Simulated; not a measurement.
# InS monolayer: modes against uniaxial strain along the armchair direction, normal to a, with the width clamped, part 2 of 3

Wanted: the shifts of the zone-centre modes of InS monolayer with strain.

DFT PBEsol, scalar-relativistic, plane waves, PAW; PAW set soft_1.

So far: Set-up; Bringing the structure to rest.

## (3) Tight relaxation

Phonons need small forces and stress, so the relaxation is finished with tight tolerances on 9×9×1 k points.

File input.yaml:

```yaml
crystal:
  lattice:
    - [3.844339704, 0.0, 0.0]
    - [-1.922169852, 3.3292958445, 0.0]
    - [0.0, 0.0, 33.7]
  atoms:
    - { symbol: In, position: [0.3333333333, 0.6666666667, 0.3676168625] }
    - { symbol: In, position: [0.3333333333, 0.6666666667, 0.2852021286] }
    - { symbol: S, position: [0.6666666667, 0.3333333333, 0.4028575904] }
    - { symbol: S, position: [0.6666666667, 0.3333333333, 0.2499614007] }
  periodic: [true, true, false]
kpoints:
  mp_grid: { grid: [9, 9, 1] }
hamiltonian:
  xc: pbesol
  pseudopotentials: { kind: paw, paw: { folder: soft_1 }, xc_functional: pbe }
scf:
  occupations: { method: fixed }
output:
  forces: true
  stress: true
  eigenvalues: true
  write_density: true
  write_potential: true
  elf: true
  volumetric_format: npy
relax:
  adjacent_minimum: "off"
  f_tol: 0.001
  max_steps: 60
  cell: { stress_2d_tol: 0.002 }
```

Launch:

```sh
dft run input.yaml --threads 4 --pin off --max-ram 16384MiB --backend cpu --events-out ev --progress --plain --runs-dir out
```

Numbers of over 12 decimals in the logs are rounded to 6 here.

Log:

```text
[...]
Crystal: 4 atoms, lattice volume = 431.324 Å³
Basis set: ecut = 420 eV, 8381 PW (Γ), exchange–correlation on 54×54×480 points (8 copies of the dense FFT grid, shifted against one another)
Bands: 23, of which v1, the nominal top of the filled ones, is band 19 counted from 1 (18 counted from 0)
Symmetry: 12 space group operations
[...]
k-points: 12 of 81 (time reversal used)
[...]
--- Relaxed structure (2 steps of the walk, 2 accepted, 1 SCFs on fresh bases) ---
[...]
cell:  # Å, volume = 431.2933 Å³
    - [3.844201, 0, 0]
    - [-1.922101, 3.329176, 0]
    - [0, 0, 33.7]
  atoms:
    - { symbol: In, position: [0.333333, 0.666667, 0.367619] }
    - { symbol: In, position: [0.333333, 0.666667, 0.285200] }
    - { symbol: S, position: [0.666667, 0.333333, 0.402863] }
    - { symbol: S, position: [0.666667, 0.333333, 0.249956] }
[key lines of the parts left out:]
SCF converged after 12 iterations
Free energy (F): -12822.803080 eV
Fermi energy:    -6.406681 eV
P = ½ c Tr σ = -0.0013 N/m
```

Run time: 13 s. Hardware: 4 threads of Arm Neoverse V1, shared host; peak memory 0.69 GiB; 49 s of CPU time.

Little changed from the start: no atom moved by 0.005 Å and no cell edge by 0.1 %.

This step gave:

- gap on the k-mesh: 1.886 eV

Electrostatic potential energy in the ac plane at fractional y = 0.333, with atoms of S within 0.2 Å of it. With pseudopotentials it is smooth inside the atoms' cores, unlike the true potential.

Values in eV, 24 rows by 14 columns, each cell a mean:
```
  0   0   0   0   0   0   0   0   0   0   0   0   0   0
  0   0   0   0   0   0   0   0   0   0   0   0   0   0
  0   0   0   0   0   0   0   0   0   0   0   0   0   0
  0   0   0   0   0   0   0   0   0   0   0   0   0   0
  0   0   0   0   0   0   0   0   0   0   0   0   0   0
  0   0   0   0   0   0   0   0   0   0   0   0   0   0
  0   0   0   0   0   0   0   0   0   0   0   0   0   0
  0   0   0   0   0   0   0   0   0   0   0   0   0   0
  0   0   0   0   0   0   0   0   0   0   0   0   0   0
  0   0   0   0   0   0   0   0   0   0   0   0   0   0
  0   0   0   0   0   0   0   0   0   0   0   0   0   0
  0   0   0   0   0   0   0   0   0   0   0   0   0   0
  0   0   0   0   0   0   0   0   0   0   0   0   0   0
 -1  -1  -1  -1  -1  -2  -3  -7 -10 -11 -10  -9  -5  -2
 -5  -6  -6  -6  -6  -7 -12 -20 -22 -22 -22 -21 -15  -8
 -6  -8  -9  -8  -7  -5  -4  -3  -3  -3  -3  -3  -3  -4
 -5  -6  -7  -7  -6  -4  -3  -2  -2  -2  -2  -2  -3  -4
 -6  -7  -8  -8  -7  -7 -10 -16 -18 -19 -19 -17 -13  -7
 -2  -1  -1  -1  -2  -3  -6 -12 -14 -15 -15 -13  -8  -4
  0   0   0   0   0   0   0   0   0   0   0   0   0   0
  0   0   0   0   0   0   0   0   0   0   0   0   0   0
  0   0   0   0   0   0   0   0   0   0   0   0   0   0
  0   0   0   0   0   0   0   0   0   0   0   0   0   0
  0   0   0   0   0   0   0   0   0   0   0   0   0   0
```
Columns run along a (3.8 Å; values clipped at the 3rd and 97th percentile), rows up along c (33.7 Å). Atoms in or near the plane, at fractional coordinates: S at (0.67, 0.40), S at (0.67, 0.25).

ELF in the ac plane at fractional y = 0.333, with atoms of S within 0.2 Å of it. It is the smooth field of the valence electrons, not physical close to the nuclei.

Values, 24 rows by 14 columns, each cell a mean:
```
0.00 0.00 0.00 0.00 0.00 0.00 0.00 0.00 0.00 0.00 0.00 0.00 0.00 0.00
0.00 0.00 0.00 0.00 0.00 0.00 0.00 0.00 0.00 0.00 0.00 0.00 0.00 0.00
0.00 0.00 0.00 0.00 0.00 0.00 0.00 0.00 0.00 0.00 0.00 0.00 0.00 0.00
0.00 0.00 0.00 0.00 0.00 0.00 0.00 0.00 0.00 0.00 0.00 0.00 0.00 0.00
0.00 0.00 0.00 0.00 0.00 0.00 0.00 0.00 0.00 0.00 0.00 0.00 0.00 0.00
0.00 0.00 0.00 0.00 0.00 0.00 0.00 0.00 0.00 0.00 0.00 0.00 0.00 0.00
0.00 0.00 0.00 0.00 0.00 0.00 0.00 0.00 0.00 0.00 0.00 0.00 0.00 0.00
0.00 0.00 0.00 0.00 0.00 0.00 0.00 0.00 0.00 0.00 0.00 0.00 0.00 0.00
0.00 0.00 0.00 0.00 0.00 0.00 0.00 0.00 0.00 0.00 0.00 0.00 0.00 0.00
0.00 0.00 0.00 0.00 0.00 0.00 0.00 0.00 0.00 0.00 0.00 0.00 0.00 0.00
0.00 0.00 0.00 0.00 0.00 0.00 0.00 0.00 0.00 0.00 0.00 0.00 0.00 0.00
0.00 0.00 0.00 0.00 0.00 0.00 0.00 0.00 0.00 0.00 0.00 0.00 0.00 0.00
0.02 0.00 0.00 0.00 0.01 0.04 0.10 0.16 0.20 0.22 0.21 0.18 0.12 0.07
0.29 0.09 0.02 0.05 0.21 0.50 0.68 0.80 0.82 0.82 0.82 0.81 0.74 0.59
0.41 0.22 0.14 0.17 0.33 0.60 0.76 0.75 0.52 0.35 0.43 0.68 0.79 0.69
0.25 0.28 0.30 0.29 0.26 0.23 0.22 0.24 0.25 0.26 0.26 0.24 0.22 0.22
0.28 0.33 0.35 0.34 0.30 0.23 0.17 0.14 0.14 0.14 0.14 0.14 0.15 0.20
0.35 0.21 0.17 0.19 0.30 0.51 0.68 0.71 0.56 0.45 0.50 0.67 0.72 0.60
0.37 0.13 0.04 0.07 0.27 0.59 0.76 0.83 0.77 0.71 0.74 0.82 0.80 0.68
0.04 0.01 0.00 0.00 0.02 0.09 0.18 0.28 0.33 0.35 0.34 0.30 0.22 0.13
0.00 0.00 0.00 0.00 0.00 0.00 0.00 0.00 0.01 0.01 0.01 0.01 0.00 0.00
0.00 0.00 0.00 0.00 0.00 0.00 0.00 0.00 0.00 0.00 0.00 0.00 0.00 0.00
0.00 0.00 0.00 0.00 0.00 0.00 0.00 0.00 0.00 0.00 0.00 0.00 0.00 0.00
0.00 0.00 0.00 0.00 0.00 0.00 0.00 0.00 0.00 0.00 0.00 0.00 0.00 0.00
```
Columns run along a (3.8 Å), rows up along c (33.7 Å). Atoms in or near the plane, at fractional coordinates: S at (0.67, 0.40), S at (0.67, 0.25).

Valence density in the ac plane at fractional y = 0.333, with atoms of S within 0.2 Å of it. It is the smooth field of the valence electrons, not physical close to the nuclei.

Ten steps, logarithmic in the rise over the least value, from '_' (0.00 × 1e-1 e/Å³) to '@' (8.98 × 1e-1 e/Å³), each cell a mean:
```
____________________________
____________________________
____________________________
____________________________
____________________________
____________________________
____________________________
____________________________
____________________________
____________________________
____________________________
____________________________
________________......______
==--::::--++**##%%%%%%%%##++
**********##%%@@@@@@@@@@@@%%
**********++++++++++++++++++
++******++++==============++
##********##%%@@@@@@@@@@@@%%
++------==**##%%@@@@@@@@%%**
____________....::::::......
____________________________
____________________________
____________________________
____________________________
```
Columns run along a (3.8 Å), rows up along c (33.7 Å). Atoms in or near the plane, at fractional coordinates: S at (0.67, 0.40), S at (0.67, 0.25).

The largest force component left is 0.27 meV/Å, within the tolerances set.

## (4) Modes at rest

The force constants come from the linear response of the density to a displacement.

The modes at rest are the reference of the series.

input.yaml, the sections that differ from step 3:

```yaml
crystal:
  lattice:
    - [3.844201171, 0.0, 0.0]
    - [-1.9221005855, 3.3291758713, 0.0]
    - [0.0, 0.0, 33.7]
  atoms:
    - { symbol: In, position: [0.3333333333, 0.6666666667, 0.36761857] }
    - { symbol: In, position: [0.3333333333, 0.6666666667, 0.2852004211] }
    - { symbol: S, position: [0.6666666667, 0.3333333333, 0.4028629419] }
    - { symbol: S, position: [0.6666666667, 0.3333333333, 0.2499560492] }
  periodic: [true, true, false]
output:
  eigenvalues: true
phonons:
  method: dfpt
# kpoints, hamiltonian, scf: as in step 3
# relax: removed
```

Log:

```text
Warning: crystal.symmetry: narrowed to the stabiliser of the run's FFT grids — unitary ops 12 → 6. A phonons.method: dfpt run fills in the rows of the dynamical matrix that it does not solve by its symmetry operations, which is exact only for operations that map its FFT grids onto themselves: filled in by any other, the frequencies could depend on the order in which like atoms are typed, or, by more than the grids' own error, on where the crystal sits among the grids' points. Excluded: 6 operations. The run can therefore solve more perturbations, solve them on more k-points, or both, and cost more. [rest of the remark cut]
[...]
Crystal: 4 atoms, lattice volume = 431.293 Å³
Basis set: ecut = 420 eV, 8381 PW (Γ), exchange–correlation on 54×54×480 points (8 copies of the dense FFT grid, shifted against one another)
Bands: 23, of which v1, the nominal top of the filled ones, is band 19 counted from 1 (18 counted from 0)
Symmetry: 12 space group operations
k-points: 25 of 81 (irreducible under 2 space group operations, time reversal used)
[...]
SCF iter   1: F=—  HF=-12823.541380 eV  |F-HF|=—  |Δ(HF+E_count)|=         —  Δρ=1.78e-2  dr2=2.71e0  ethr=3.10e-3  ⟨swp⟩=7.3  Hψ=3290  notcnv=0  defer=49
[...]
SCF iter  11: F=-12822.803080 eV  HF=-12822.803080 eV  |F-HF|=2.36e-11  |Δ(HF+E_count)|=  1.13e-10  Δρ=3.21e-8  dr2=1.14e-11  ethr=1.00e-12  ⟨swp⟩=8.7  Hψ=3739  notcnv=0
SCF 1 converged in 11 iterations: F = -12822.803080 eV  dr2 = 1.14e-11
[...]
DFPT response loops at Γ: preconditioner auto → none (the input reference at scf.mixing.eps_inf says where Resta's filter doesn't serve); β = 0.50; Broyden in place of MSR1
SCF converged after 11 iterations
Free energy (F): -12822.803080 eV
[...]
Internal energy: -12822.803080 eV  (E = F + TS)
E sigma→0 (E₀):  -12822.803080 eV
Fermi energy:    -6.406681 eV
[...]
--- Band table (eV; the first three rows and the last of 25) ---
  k-point 0: bands = [... 15 lower, -7.1119, -7.0468, -7.0468, -6.5026, -4.5210, -3.1509, -0.7771, -0.7771]
  k-point 1: bands = [... 15 lower, -7.6284, -7.2575, -7.1764, -6.4356, -3.9979, -2.5915, -1.4603, -0.6609]
  k-point 2: bands = [... 15 lower, -8.2565, -7.5939, -7.4777, -6.4237, -3.3882, -2.9185, -1.3077, -1.1094]
  k-point 24: bands = [... 15 lower, -8.8555, -8.6506, -8.0438, -6.7602, -3.2104, -2.9077, -1.9341, -0.8777]
--- Phonons (Γ-DFPT): 8 representative perturbations + reference, on 25 of 81 k-points (Σ response iterations 32) ---
  ASR residual: 3.089e-5 → 0.000e0 eV/Å²; symmetrization residual: 2.311e-5 eV/Å²
  The last average, over the group as it would stand without the narrowing to the FFT grids, took up to 2.827e-6 eV/Å² of the zone centre's force constants
  ASR residual per site (eV/Å²): 2.90e-5 3.09e-5 2.30e-5 2.41e-5
  Γ frequencies (cm⁻¹): 0.00 0.00 0.00 42.25 42.25 134.84 249.98 249.98 252.10 252.10 281.68 289.72
  non-analytic LO–TO correction: not included (Born effective charges unavailable; polar crystals: no LO–TO splitting at Γ)
```

It took 70 s on 4 threads; peak memory 1.4 GiB; 4.4 min of CPU time.

This step gave:

```
sum-rule residual before enforcement                    : 3.09e-5 eV/Å²
point group                                             : -6m2
highest optical mode at the zone centre (no LO-TO term) : 289.7 cm⁻¹
lowest optical zone-centre mode                         : 42.25 cm⁻¹
```

Without the LO-TO term. Patterns of degenerate modes are one choice out of their space. Modes at Γ, with each element's share of the kinetic energy:

```tsv
mode	frequency (cm⁻¹)	symmetry	In %	S %
1	0.0	acoustic	78	22
2	0.0	acoustic	78	22
3	0.0	acoustic	78	22
4	42.2	E''	81	19
5	42.2	E''	81	19
6	134.8	A1'	67	33
7	250.0	E''	19	81
8	250.0	E''	19	81
9	252.1	E'	22	78
10	252.1	E'	22	78
11	281.7	A2''	22	78
12	289.7	A1'	33	67
```

Displacements in mode 4 (42.2 cm⁻¹), the largest set to 1:
```
In1  0.40 -1.00  0.00
In2 -0.40  1.00  0.00
S3   0.37 -0.92  0.00
S4  -0.37  0.92  0.00
```

Displacements in mode 9 (252.1 cm⁻¹), the largest set to 1:
```
In1  0.03 -0.28  0.00
In2  0.03 -0.28  0.00
S3  -0.11  1.00  0.00
S4  -0.11  1.00  0.00
```

Before it was imposed, the acoustic sum rule was missed by 3.1e-5 eV/Å². Small misses are needed for a sound result but don't prove that mesh and cutoff are converged. The lowest optical mode is real, 42.2 cm⁻¹.

## (5) Relaxation of a member: uniaxial strain of +5 % along the armchair direction, normal to a, with the width clamped

The cell takes a uniaxial strain of +5 % along the armchair direction, normal to a, with the width clamped. The cell is held, and the atoms relax in it.

input.yaml, the sections that differ from step 4:

```yaml
crystal:
  lattice:
    - [3.844201171, 0.0, 0.0]
    - [-1.9221005855, 3.4956346649, 0.0]
    - [0.0, 0.0, 33.7]
  atoms:
    - { symbol: In, position: [0.3355099893, 0.6710199787, 0.367682655] }
    - { symbol: In, position: [0.3355099893, 0.6710199787, 0.2851363361] }
    - { symbol: S, position: [0.6644900107, 0.3289800213, 0.4015694588] }
    - { symbol: S, position: [0.6644900107, 0.3289800213, 0.2512495323] }
  periodic: [true, true, false]
output:
  forces: true
  stress: true
  eigenvalues: true
relax:
  adjacent_minimum: "off"
  f_tol: 0.001
  max_steps: 60
# kpoints, hamiltonian, scf: as in step 4
# phonons: removed
```

Log:

```text
[...]
F+E_penalty+E_count = -12822.74508528 eV   max|allowed force component| = 3.363e-5 eV/Å
  cell:  # Å, volume = 452.8580 Å³
    - [3.844201171, 0.0, 0.0]
    - [-1.9221005855, 3.4956346649, 0.0]
    - [0.0, 0.0, 33.7]
  atoms:
    - { symbol: In, position: [0.335952, 0.671905, 0.367699] }
    - { symbol: In, position: [0.335952, 0.671905, 0.285120] }
    - { symbol: S, position: [0.664048, 0.328095, 0.401239] }
    - { symbol: S, position: [0.664048, 0.328095, 0.251580] }
[key lines of the parts left out:]
SCF converged after 4 iterations
Free energy (F): -12822.745085 eV
Fermi energy:    -6.230453 eV
P = ½ c Tr σ = -1.7730 N/m
```

Run time: 37 s. Hardware: 4 threads; peak memory 0.8 GiB; 2.3 min of CPU time.

Relaxation path:

```tsv
step	energy less that of the first step (eV)	largest force component (eV/Å)
1	0.0000	0.0740
2	-0.0007	0.0452
3	-0.0010	0.0063
4	-0.0010	0.0018
5	-0.0010	0.0000
```

Forces are held to the 4 operations that the run works with; a distortion that breaks them can't arise in this run.

The atoms that moved most (Å):

```tsv
atom	dx	dy	dz	length
S4	0.000	-0.003	0.011	0.012
S3	0.000	-0.003	-0.011	0.012
```

The relaxed structure:

```xyz
4
Lattice="3.8442 0.0000 0.0000 -1.9221 3.4956 0.0000 0.0000 0.0000 33.7000" Properties=species:S:1:pos:R:3
In    0.0000    2.3487   12.3915
In    0.0000    2.3487    9.6085
S     1.9221    1.1469   13.5218
S     1.9221    1.1469    8.4782
```

Numbers from this step:

```yaml
gap_on_the_k_mesh: 1.414 eV
area_per_atom: 3.359 Å²
```

The largest force component left is 0.034 meV/Å.

## (6) Modes of this member: uniaxial strain of +5 % along the armchair direction, normal to a, with the width clamped

The zone-centre modes follow for uniaxial strain of +5 % along the armchair direction, normal to a, with the width clamped.

input.yaml, the sections that differ from step 5:

```yaml
crystal:
  lattice:
    - [3.844201171, 0.0, 0.0]
    - [-1.9221005855, 3.4956346649, 0.0]
    - [0.0, 0.0, 33.7]
  atoms:
    - { symbol: In, position: [0.3359524954, 0.6719049907, 0.3676988355] }
    - { symbol: In, position: [0.3359524954, 0.6719049907, 0.2851201556] }
    - { symbol: S, position: [0.6640475046, 0.3280950093, 0.4012392233] }
    - { symbol: S, position: [0.6640475046, 0.3280950093, 0.2515797678] }
  periodic: [true, true, false]
output:
  eigenvalues: true
phonons:
  method: dfpt
# kpoints, hamiltonian, scf: as in step 5
# relax: removed
```

Log:

```text
[...]
Crystal: 4 atoms, lattice volume = 452.858 Å³
Basis set: ecut = 420 eV, 8929 PW (Γ), exchange–correlation on 54×54×480 points (8 copies of the dense FFT grid, shifted against one another)
Bands: 23, of which v1, the nominal top of the filled ones, is band 19 counted from 1 (18 counted from 0)
Symmetry: 4 space group operations
k-points: 25 of 81 (irreducible under 2 space group operations, time reversal used)
[...]
SCF iter   1: F=—  HF=-12823.506433 eV  |F-HF|=—  |Δ(HF+E_count)|=         —  Δρ=1.75e-2  dr2=2.77e0  ethr=3.10e-3  ⟨swp⟩=7.5  Hψ=3416  notcnv=0  defer=50
[...]
SCF iter  10: F=-12822.745085 eV  HF=-12822.745085 eV  |F-HF|=2.73e-11  |Δ(HF+E_count)|=  2.56e-10  Δρ=1.19e-7  dr2=7.36e-11  ethr=1.00e-12  ⟨swp⟩=20.3  Hψ=7456  notcnv=0
SCF 1 converged in 10 iterations: F = -12822.745085 eV  dr2 = 7.36e-11
[...]
SCF converged after 10 iterations
Free energy (F): -12822.745085 eV
[...]
Internal energy: -12822.745085 eV  (E = F + TS)
E sigma→0 (E₀):  -12822.745085 eV
Fermi energy:    -6.230453 eV
[...]
--- Band table (eV; the first three rows and the last of 25) ---
  k-point 0: bands = [... 15 lower, -7.3190, -7.1194, -7.0543, -6.3478, -4.8160, -3.4543, -1.2069, -0.9000]
  k-point 1: bands = [... 15 lower, -7.8125, -7.2417, -7.1618, -6.2773, -4.2573, -2.8792, -1.8064, -0.7649]
  k-point 2: bands = [... 15 lower, -8.1956, -7.5265, -7.4144, -6.3206, -3.5262, -2.9181, -1.6709, -1.1267]
  k-point 24: bands = [... 15 lower, -8.7484, -8.6966, -7.8755, -6.6517, -3.2609, -3.0741, -1.9446, -0.9647]
[...]
ASR residual: 4.470e-5 → 0.000e0 eV/Å²; symmetrization residual: 7.244e-6 eV/Å²
[...]
ASR residual per site (eV/Å²): 3.98e-5 3.69e-5 4.47e-5 4.43e-5
[...]
```

Elapsed: 1.7 min, on 4 threads; peak memory 1.5 GiB; 6.2 min of CPU time.

This step gave:

| Item | Value |
| --- | --- |
| sum-rule residual before enforcement | 4.47e-5 eV/Å² |
| point group | mm2 |
| highest optical mode at the zone centre (no LO-TO term) | 274.1 cm⁻¹ |
| lowest optical zone-centre mode | 41.45 cm⁻¹ |

Without the LO-TO term. Patterns of degenerate modes are one choice out of their space. Modes at Γ, with each element's share of the kinetic energy:

```tsv
mode	frequency (cm⁻¹)	symmetry	In %	S %
1	0.0	acoustic	78	22
2	0.0	acoustic	78	22
3	0.0	acoustic	78	22
4	41.5	A2	81	19
5	42.9	B1	82	18
6	133.2	A1	65	35
7	237.4	B1	19	81
8	239.8	A1	22	78
9	242.8	A2	19	81
10	244.8	B2	22	78
11	265.6	B1	22	78
12	274.1	A1	35	65
```

Displacements in mode 4 (41.5 cm⁻¹), the largest set to 1:
```
In1 -1.00  0.00  0.00
In2  1.00  0.00  0.00
S3  -0.92  0.00  0.00
S4   0.92  0.00  0.00
```

Displacements in mode 6 (133.2 cm⁻¹), the largest set to 1:
```
In1  0.00  0.00  0.71
In2  0.00  0.00 -0.71
S3   0.00  0.01  1.00
S4   0.00  0.01 -1.00
```

The lowest optical mode is real, 41.5 cm⁻¹, and the highest lies at 274.1 cm⁻¹.

For the highest optical mode at the zone centre (no LO-TO term), step 4 gave 290 cm⁻¹; this run, with strain 5 %, gives 274 cm⁻¹ (-5 %).

[end of part 2 of 3]

[Logs are printed without paths, hosts, clocks, repeated set-up lines and the standing remarks that a program may print on its own settings, such as how far it seeks lower states.]

[Hosts, paths, dates, database ids (printed as entryN), source tags and the programs' standing remarks are cut or masked in the printed files.]
